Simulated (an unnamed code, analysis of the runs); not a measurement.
# Scatterers in a Ni chain started as a zigzag, part 6 of 6

Which defect blocks the current most, and in which spin?

unnamed code; DFT PBE, plane waves, PAW; relaxation of a chain's period (the session's first sound run).

So far, conductance of the junction (G₀): step 5 (transmission, defect OH placed at the side, top site) 1.42.

## 8. Transmission, defect CN placed at the side, top site

This step: DFT PBE, plane waves, PAW; transmission of a junction in a chain (unnamed code).

The transmission is computed for this geometry in the same way.

input.yaml

```yaml
crystal:
  lattice:
    - [9.0, 0.0, 0.0]
    - [0.0, 7.5, 0.0]
    - [0.0, 0.0, 18.4601903555]
  atoms:
    - { symbol: Ni, position: [0.389108038, 0.5, 0.0], spin: 0.95 }
    - { symbol: Ni, position: [0.610891962, 0.5, 0.0625], spin: 0.95 }
    - { symbol: Ni, position: [0.389108038, 0.5, 0.125], spin: 0.95 }
    - { symbol: Ni, position: [0.610891962, 0.5, 0.1875], spin: 0.95 }
    - { symbol: Ni, position: [0.389108038, 0.5, 0.25], spin: 0.95 }
    - { symbol: Ni, position: [0.610891962, 0.5, 0.3125], spin: 0.95 }
    - { symbol: Ni, position: [0.4093917837, 0.6485434211, 0.3601802537], spin: 0.81 }
    - { symbol: Ni, position: [0.5412745692, 0.4423006998, 0.4330445673], spin: 1.0 }
    - { symbol: Ni, position: [0.4380003338, 0.6402817349, 0.5158277434], spin: 0.6 }
    - { symbol: Ni, position: [0.5981153052, 0.4246180247, 0.5597636836], spin: 0.85 }
    - { symbol: Ni, position: [0.389108038, 0.5, 0.625], spin: 0.95 }
    - { symbol: Ni, position: [0.610891962, 0.5, 0.6875], spin: 0.95 }
    - { symbol: Ni, position: [0.389108038, 0.5, 0.75], spin: 0.95 }
    - { symbol: Ni, position: [0.610891962, 0.5, 0.8125], spin: 0.95 }
    - { symbol: Ni, position: [0.389108038, 0.5, 0.875], spin: 0.95 }
    - { symbol: Ni, position: [0.610891962, 0.5, 0.9375], spin: 0.95 }
    - { symbol: C, position: [0.3120094264, 0.7564681866, 0.4552446245] }
    - { symbol: "N", position: [0.2610549223, 0.8128293223, 0.3994174767] }
magnetization:
  spin_polarized: true
kpoints:
  mp_grid: { grid: [1, 1, 7] }
scf:
  occupations: { method: fermi_dirac, width: 0.05 }
hamiltonian:
  xc: pbe
output:
  transmission:
    e_range: [-2, 2]
    de: 0.035
    kmesh: [1, 1]
    reduced_basis: true
    leads: [[14, 0]]
  dos: { projected: true, e_range: [-4, 3] }
  write_potential: true
  write_density: true
  volumetric_format: npy
```

Command:

```bash
> dft run input.yaml --threads 4 --pin off --max-ram 8192MiB --backend cpu --events-out ev --progress --plain --runs-dir out
```

Numbers of over 12 decimals in the logs are rounded to 6 here.

Output:

```text
[...]
Crystal: 18 atoms, lattice volume = 1246.063 Å³
Basis set: ecut = 420 eV, 24355 PW (Γ)
Bands: 187, of which v1, the nominal top of the filled ones, is band 149 counted from 1 (148 counted from 0)
Symmetry: 1 space group operations
[...]
k-points: 4 of 7 (time reversal used)
[...]
Starting moments: Σ|m| = 14.66 μB on 16 of 18 sites
[...]
SCF iter   1: F=—  HF=-94021.945615 eV  |F-HF|=—  |Δ(HF+E_count)|=         —  Δρ=2.91e-2 (↑2.91e-2 ↓2.00e-2)  dr2=3.79e1  dr2_m=1.15e0  M=15.264 μB ∫|m|=16.154 μB  β_m=0.30  ethr=3.10e-3  ⟨swp⟩=7.1  Hψ=6936  notcnv=0  defer=22
[...]
SCF iter  19: F=-94038.954324 eV  HF=-94038.954324 eV  |F-HF|=4.05e-8  |Δ(HF+E_count)|=   2.43e-8  Δρ=2.01e-6 (↑4.70e-7 ↓2.01e-6)  dr2=4.73e-8  dr2_m=8.87e-9  M=14.226 μB ∫|m|=15.734 μB  ethr=1.78e-11  ⟨swp⟩=12.0  Hψ=7066  notcnv=0
SCF 1 converged in 19 iterations: F = -94038.954324 eV  dr2 = 4.73e-8
[...]
transmission: 46 of 276 steps passed
transmission: 69 of 276 steps passed
[...]
transmission: 276 of 276 steps passed
[...]
SCF converged after 19 iterations
Magnetization: 14.2258 μB (155.6129 up, 141.3871 down)
Absolute magnetization: 15.7416 μB (∫|ρ↑−ρ↓|, with the PAW one-centre terms)
[...]
Per-site moments (μB) at R_I (Å): [(0.928445, 0.951025), (0.912655, 0.951025), (0.922270, 0.951025), (0.884441, 0.951025), (0.904468, 0.951025), (0.881957, 0.950066), (0.806852, 0.806766), (0.992918, 0.958926), (0.587776, 0.748874), (0.843498, 0.950392), (0.919250, 0.950392), (0.900850, 0.951025), (0.903057, 0.951025), (0.907758, 0.951025), (0.942929, 0.951025), (0.930298, 0.951025), (0.00224971, 0.496901), (0.00727411, 0.496901)]
Free energy (F): -94038.954324 eV
[...]
Internal energy: -94038.654864 eV  (E = F + TS)
E sigma→0 (E₀):  -94038.804594 eV
Entropy (-TS):   -0.299460 eV (-16.637 meV/atom)
Fermi energy:    -1.292063 eV
[...]
--- Band table (eV; the first three rows and the last of 8) ---
  k-point 0 ↑: bands = [... 145 lower, -2.1026, -2.0741, -2.0550, -2.0329, -2.0278, -1.9982, -1.9793, -1.8916, ... 34 higher]
  k-point 1 ↑: bands = [... 145 lower, -2.0983, -2.0721, -2.0567, -2.0408, -2.0288, -2.0027, -1.9758, -1.8766, ... 34 higher]
  k-point 2 ↑: bands = [... 145 lower, -2.0938, -2.0703, -2.0679, -2.0516, -2.0305, -2.0029, -1.9677, -1.8440, ... 34 higher]
  k-point 3 ↓: bands = [... 145 lower, -1.1716, -1.1396, -1.1044, -1.0777, -1.0500, -1.0082, -0.9691, -0.9525, ... 34 higher]
--- Transmission ---
  basis      : 595 plane waves across, 23 finite elements along
  points     : 1, standing for a mesh of 1 x 1
[...]
filled         : 27.7 meV under the level at which it is neutral
    channels       : 2.000000e0 up, 6.000000e0 down
[...]
junction   : crystal 0 to crystal 0, -0.58 to 15.58 Å
    transmission   : 9.855677e-1 up, 1.671265e0 down
[...]
conductance    : 1.5329e14 S/m² at 300 K (1.5265e14 on every other energy)
[...]
resistance     : 3.9659e-3 Ω µm² beyond half of each lead's own
```

Run time: 3.8 min. Hardware: 4 threads of Intel Xeon Platinum 8559C (Emerald Rapids), shared host; peak memory 5.1 GiB.

This step gave:

| Item | Value |
| --- | --- |
| energy at zero smearing | -94038.8046 eV |
| total moment | 14.23 μB |
| absolute moment | 15.74 μB |
| transmission at the energy nearest the Fermi level, spin up | 0.9856 |
| transmission at the energy nearest the Fermi level, spin down | 1.671 |
| channels at the energy nearest the Fermi level, spin down | 6 |
| step of the lead's Hamiltonian | 64.8 meV |
| conductance of the junction | 1.335 G₀ |

Table of transmission by energy, zero at the Fermi level:

| energy (eV) | spin up | spin down |
| --- | --- | --- |
| -2.000 | 1.17 | 0 |
| -1.790 | 1.20 | 0 |
| -1.615 | 2.04 | 1.18 |
| -1.405 | 2.20 | 1.79 |
| -1.335 | 2.40 | 1.01 |
| -1.265 | 2.33 | 2.14 |
| -1.230 | 2.22 | 2.29 |
| -1.195 | 2.23 | 2.24 |
| -0.985 | 2.29 | 1.89 |
| -0.810 | 1.94 | 2.16 |
| -0.775 | 2.00 | 2.17 |
| -0.600 | 1.14 | 2.01 |
| -0.530 | 1.53 | 2.01 |
| -0.390 | 0.977 | 2.89 |
| -0.320 | 0.972 | 2.92 |
| -0.215 | 0.981 | 1.76 |
| -0.005 | 0.986 | 1.67 |
| 0.205 | 0.985 | 2.11 |
| 0.415 | 0.985 | 2.05 |
| 0.590 | 0.987 | 1.24 |
| 0.800 | 0.989 | 1.00 |
| 1.010 | 0.992 | 0.992 |
| 1.185 | 0.994 | 0.990 |
| 1.395 | 0.993 | 0.992 |
| 1.605 | 0.891 | 0.986 |
| 1.815 | 1.48 | 1.37 |

Open channels of the lead against energy, zero at the Fermi level:

| energy (eV) | spin up | spin down |
| --- | --- | --- |
| -2.000 | 4 | 0 |
| -1.895 | 4 | 0 |
| -1.790 | 4 | 0 |
| -1.685 | 5 | 2 |
| -1.615 | 7 | 2 |
| -1.510 | 6 | 4 |
| -1.405 | 6 | 4 |
| -1.300 | 4 | 4 |
| -1.195 | 5 | 5 |
| -1.090 | 8 | 5 |
| -0.985 | 8 | 5 |
| -0.915 | 5 | 5 |
| -0.810 | 5 | 5 |
| -0.705 | 3 | 5 |
| -0.600 | 2 | 5 |
| -0.495 | 2 | 5 |
| -0.390 | 3 | 7 |
| -0.285 | 2 | 6 |
| -0.215 | 2 | 5 |
| -0.110 | 2 | 6 |
| -0.005 | 2 | 6 |
| 0.100 | 2 | 5 |
| 0.205 | 2 | 5 |
| 0.310 | 2 | 5 |
| 0.415 | 2 | 4 |
| 0.485 | 2 | 4 |
| 0.590 | 2 | 3 |
| 0.695 | 2 | 2 |
| 0.800 | 2 | 2 |
| 0.905 | 2 | 2 |
| 1.010 | 2 | 2 |
| 1.115 | 2 | 2 |
| 1.185 | 2 | 2 |
| 1.290 | 2 | 2 |
| 1.395 | 2 | 2 |
| 1.500 | 2 | 2 |
| 1.605 | 2 | 2 |
| 1.710 | 3 | 2 |
| 1.815 | 3 | 3 |
| 1.885 | 3 | 3 |

Projected DOS an atom over height of the atomic layer and energy from the Fermi level.  broadened by a Gaussian of 0.15 eV, since few k-points sample the long cell.

Values in states/eV, 12 rows by 16 columns, each cell a mean:
```
0.29 0.26 0.19 0.27 0.29 0.26 0.16 0.11 0.17 0.19 0.29 0.32 0.25 0.19 0.24 0.28
0.42 0.37 0.42 0.56 0.54 0.41 0.23 0.16 0.31 0.37 0.53 0.59 0.49 0.37 0.39 0.48
1.51 1.50 1.58 1.64 1.53 1.36 0.77 0.44 0.88 1.16 1.47 1.61 1.57 1.54 1.52 1.50
2.98 2.99 3.05 3.02 2.64 2.09 1.23 0.85 1.83 2.33 2.49 2.69 3.09 3.16 2.94 2.98
3.08 3.07 3.09 3.17 3.11 3.14 1.89 0.99 2.92 4.01 3.43 3.21 3.14 3.03 3.02 3.06
4.33 4.39 4.52 4.62 4.66 4.85 3.04 1.29 3.56 4.81 4.46 4.58 4.64 4.49 4.32 4.39
3.99 3.87 3.50 3.21 3.22 3.46 2.03 0.97 2.43 3.35 3.50 3.49 3.42 3.68 3.95 3.95
1.58 1.64 1.79 1.76 1.86 1.99 1.29 0.63 1.51 1.88 1.87 1.73 1.74 1.62 1.60 1.55
2.00 2.05 2.06 2.14 2.39 2.36 1.30 0.66 1.50 1.92 2.36 2.28 2.03 2.08 2.13 2.08
1.50 1.49 1.39 1.39 1.49 1.21 0.64 0.46 0.85 1.00 1.46 1.38 1.31 1.37 1.48 1.42
1.25 1.31 1.31 1.26 1.26 1.03 0.62 0.49 0.84 0.94 1.20 1.26 1.30 1.36 1.33 1.25
0.71 0.57 0.53 0.53 0.58 0.47 0.38 0.54 0.38 0.41 0.52 0.61 0.59 0.50 0.58 0.71
```
Columns: height of the atomic layer (Å) from 0 to 17.3 (not evenly spaced); rows upwards: energy from the Fermi level (eV) from -3.98 to 1.47.

Site moment by atom:

| atom | site moment (μB) |
| --- | --- |
| Ni1 | 0.928 |
| Ni2 | 0.913 |
| Ni3 | 0.922 |
| Ni4 | 0.884 |
| Ni5 | 0.904 |
| Ni6 | 0.882 |
| Ni7 | 0.807 |
| Ni8 | 0.993 |
| Ni9 | 0.588 |
| Ni10 | 0.843 |
| Ni11 | 0.919 |
| Ni12 | 0.901 |
| Ni13 | 0.903 |
| Ni14 | 0.908 |
| Ni15 | 0.943 |
| Ni16 | 0.930 |
| C17 | 0.002 |
| N18 | 0.007 |

The conductance is 1.34 G₀, with 2 spin-up and 6 spin-down channels open in the lead. The lead's Hamiltonian steps by 64.8 meV, which the program calls too much for a lead. The largest term of the program's error estimate is 24 %.

## 9. Conductance and thermopower from T(E)

This step: Landauer integrals over the computed T(E), interpolated linearly between its energies (analysis of the runs above).

This step gave:

- conductance at 300 K, interpolated from T(E): 1.339 G₀
- thermopower at 300 K: 1.489 μV/K
- Lorenz number over L0: 1.032
- spin polarisation of the transmission: -25.42 %

T(E) held rigid; rough near sharp steps of T(E). The conductance at 300 K by shift of the leads' level:

| shift of the leads' level (eV) | conductance at 300 K (G₀) |
| --- | --- |
| -1.6 | 1.44 |
| -1.4 | 1.91 |
| -1.2 | 2.08 |
| -1.0 | 1.90 |
| -0.8 | 1.99 |
| -0.6 | 1.60 |
| -0.4 | 1.83 |
| -0.2 | 1.54 |
| 0.0 | 1.34 |
| 0.2 | 1.48 |
| 0.4 | 1.51 |
| 0.6 | 1.11 |
| 0.8 | 0.996 |
| 1.0 | 0.992 |
| 1.2 | 0.992 |
| 1.4 | 0.992 |
| 1.6 | 0.937 |

T(E) held rigid; rough near sharp steps of T(E). Thermopower at 300 K against shift of the leads' level:

shift of the leads' level (eV), thermopower at 300 K (μV/K) and a bar from the least value:
```
     -1.6       -8.8 
     -1.4       -3.3 #######
     -1.2        7.1 ####################
     -1.0        3.1 ###############
     -0.8        1.3 #############
     -0.6       -0.6 ##########
     -0.4       -3.8 ######
     -0.2       11.9 ##########################
      0.0        1.5 #############
      0.2       -8.3 #
      0.4        3.4 ###############
      0.6       15.0 ##############################
      0.8        0.3 ############
      1.0        0.1 ###########
      1.2        0.0 ###########
      1.4        0.2 ###########
      1.6        1.2 #############
```

The two levels move by half the bias each and T(E) is held rigid. Current from the zero-bias T(E) against bias:

| bias (V) | current from the zero-bias T(E) (μA) |
| --- | --- |
| 0.000 | 0 |
| 0.100 | 10.4 |
| 0.200 | 21.1 |
| 0.300 | 31.9 |
| 0.400 | 43.2 |
| 0.500 | 55.3 |
| 0.600 | 68.2 |
| 0.700 | 81.3 |
| 0.800 | 94.4 |
| 0.900 | 107 |
| 1.000 | 119 |
| 1.100 | 131 |
| 1.200 | 142 |
| 1.300 | 152 |
| 1.400 | 162 |
| 1.500 | 173 |
| 1.600 | 185 |
| 1.700 | 196 |
| 1.800 | 207 |
| 1.900 | 218 |
| 2.000 | 229 |

The thermopower is 1.49 μV/K. The Lorenz ratio is 1.03, where the Wiedemann-Franz law gives 1. Moving the level by up to 0.1 eV either way gives -1.1 to 4.7 μV/K.

## 10. The same system on other settings

This step: DFT PBE, plane waves, PAW; transmission of a junction in a chain; changed: hamiltonian.pseudopotentials = {"kind": "nc", "accuracy": "standard"}, scf.initial_density.chi_scale = 0.1 (unnamed code).

System of this step: Ni chain started as a zigzag, OH placed at the side, top site. The cell holds 18 atoms: 16 Ni, 1 O and 1 H. Its edges and angles: a = 9.000 Å, b = 7.500 Å, c = 18.460 Å, α = 90.0°, β = 90.0°, γ = 90.0°. Regions: held atoms, 12 atoms (12 Ni); free atoms, 6 atoms (4 Ni, 1 O and 1 H). Vacuum lies along a and b. The structure's axis is c.

The atoms of the transmission run (OH placed at the side, top site) are kept and the input is varied, to see whether the result depends on it. The ELF is not written this time.

input.yaml: that of step 8 with these lines changed.

```diff
@@ -12,6 +12,6 @@
     - { symbol: Ni, position: [0.610891962, 0.5, 0.3125], spin: 0.95 }
-    - { symbol: Ni, position: [0.4093917837, 0.6485434211, 0.3601802537], spin: 0.81 }
-    - { symbol: Ni, position: [0.5412745692, 0.4423006998, 0.4330445673], spin: 1.0 }
-    - { symbol: Ni, position: [0.4380003338, 0.6402817349, 0.5158277434], spin: 0.6 }
-    - { symbol: Ni, position: [0.5981153052, 0.4246180247, 0.5597636836], spin: 0.85 }
+    - { symbol: Ni, position: [0.4179838921, 0.3715074949, 0.3695186902], spin: 0.87 }
+    - { symbol: Ni, position: [0.6208830835, 0.454796815, 0.4411576331], spin: 0.88 }
+    - { symbol: Ni, position: [0.3906314195, 0.4721246712, 0.4881524368], spin: 0.83 }
+    - { symbol: Ni, position: [0.5969109266, 0.3917328299, 0.5654243268], spin: 0.98 }
     - { symbol: Ni, position: [0.389108038, 0.5, 0.625], spin: 0.95 }
@@ -22,4 +22,4 @@
     - { symbol: Ni, position: [0.610891962, 0.5, 0.9375], spin: 0.95 }
-    - { symbol: C, position: [0.3120094264, 0.7564681866, 0.4552446245] }
-    - { symbol: "N", position: [0.2610549223, 0.8128293223, 0.3994174767] }
+    - { symbol: O, position: [0.2400119535, 0.5324502912, 0.5548192441] }
+    - { symbol: H, position: [0.2024215482, 0.6536948959, 0.5505509396] }
 magnetization:
@@ -30,4 +30,6 @@
   occupations: { method: fermi_dirac, width: 0.05 }
+  initial_density: { chi_scale: 0.1 }
 hamiltonian:
   xc: pbe
+  pseudopotentials: { kind: nc, accuracy: standard }
 output:
```

Output:

```text
Engine: dft, x86_64-unknown-linux-gnu
Pseudopotentials: kind: nc
Pseudopotential: Ni, nc, valence charge 18, recommended cutoff 1333.357926 eV (normal), Ni.nc.paw (PseudoDojo's, or run here from an input of PseudoDojo's; its table is named by hamiltonian.pseudopotentials.accuracy)
Pseudopotential: O, nc, valence charge 6, recommended cutoff 1142.878222 eV (normal), O.nc.paw (PseudoDojo's, or run here from an input of PseudoDojo's; its table is named by hamiltonian.pseudopotentials.accuracy)
Pseudopotential: H, nc, valence charge 1, recommended cutoff 979.609905 eV (normal), H.nc.paw (PseudoDojo's, or run here from an input of PseudoDojo's; its table is named by hamiltonian.pseudopotentials.accuracy)
Functional definition: PBE
  parameter kappa = 0.804
  parameter beta = 0.066725
  exchange = pbe_x(kappa = kappa, mu = beta*pi^2/3)
  correlation = pbe_c(beta = beta)
Error: memory limit exceeded: the `transmission` phase of `transmission` needs 15.32 GiB against the run's memory maximum of 8.00 GiB; largest carriers: transmission 11.63 GiB, source scf state 3.09 GiB, unmodelled-tail allowance 0.36 GiB, source scf tables 0.24 GiB; the layers of output.transmission grow with the square of the cell's cross-section: a lower cutoff or a narrower output.transmission.e_range takes less, and so, most of all in a narrow cell, does a wider de; where no e_range is typed, a fill by count is planned with a gap of 40 thermal energies
with nothing else changed it takes a maximum of at least 15.33 GiB, with nothing to spare, and 16.86 GiB leaves up to a tenth: --max-ram 16.86GiB where that set the maximum, else more of the term that did, and with no share typed, where 16.86 GiB is over 0.88 of the host's memory or its container's limit, a share of 0.88 or more that holds the maximum too (--max-ram-frac F), where one does; The budget is ten eleventh [...]
`transmission` follows the SCF: where the deck gives it k-points, a mesh or a band count of its own, those are what to reduce (not on a resume, whose deck is fixed)
```

Elapsed: 3.7 s, on 4 threads; peak memory 0.48 GiB.

The input was rejected at the start.

The program's message: “Error: memory limit exceeded: the `transmission` phase of `transmission` needs 15.32 GiB against the run's memory maximum of 8.00 GiB; largest carriers: transmission 11.63 GiB, source scf state 3.09 G …”

## 11. Outcome

```json
{
 "conductance of the perfect wire": "4.19 G₀",
 "conductance, OH placed at the side, top site": "1.42 G₀",
 "thermopower, OH placed at the side, top site": "-8.80 μV/K",
 "spin polarisation of T at the Fermi level, OH placed at the side, top site": "-27.4 %",
 "conductance, CN placed at the side, top site": "1.34 G₀",
 "thermopower, CN placed at the side, top site": "1.49 μV/K",
 "spin polarisation of T at the Fermi level, CN placed at the side, top site": "-25.4 %"
}
```

What this shows: The lowest conductance comes with CN placed at the side, top site (1.34 G₀) and the highest with OH placed at the side, top site (1.42 G₀); the error terms are large enough to blur that order. With OH placed at the side, top site, 35 % of the conductance of that run's own lead (4.04 G₀) is left. With CN placed at the side, top site, 35 % of the conductance of that run's own lead (3.80 G₀) is left, but 32 % of the perfect wire's own run (4.19 G₀): the two leads differ, so the share is not well defined. Transport is coherent and elastic here: the atoms are frozen, so scattering by vibrations plays no part. With OH placed at the side, top site and CN placed at the side, top site several atoms of the wire itself moved far in the relaxation, so the changed stretch between the held leads may scatter as well as the defect. Adsorbates are named by the site where they were placed; the distances after each relaxation show where they ended. The free region is short: held atoms still bear up to 0.6 eV/Å after a relaxation, and in that cell it isn't centred on the defect. No search over magnetic orders was made; another may lie lower. In 2 runs the program finds the step of the lead's Hamiltonian too large, so longer leads may change the transmission. One term of the program's error estimate for a conductance, of a junction or of the perfect wire, reaches 25 % in this session. The adsorbed H moved by 2.4 Å in the relaxation, so the site named is where it was put. The adsorbed N moved by 2.3 Å in the relaxation, so the site named is where it was put. The program marked the mesh across the current as unconverged (a run): one point across may be too few, as where atoms come near their images or a face has no vacuum.

[Logs are printed without paths, hosts, clocks, repeated set-up lines and the standing remarks that a program may print on its own settings, such as how far it seeks lower states.]

[Hosts, paths, dates, database ids (printed as entryN), source tags and the programs' standing remarks are cut or masked in the printed files.]
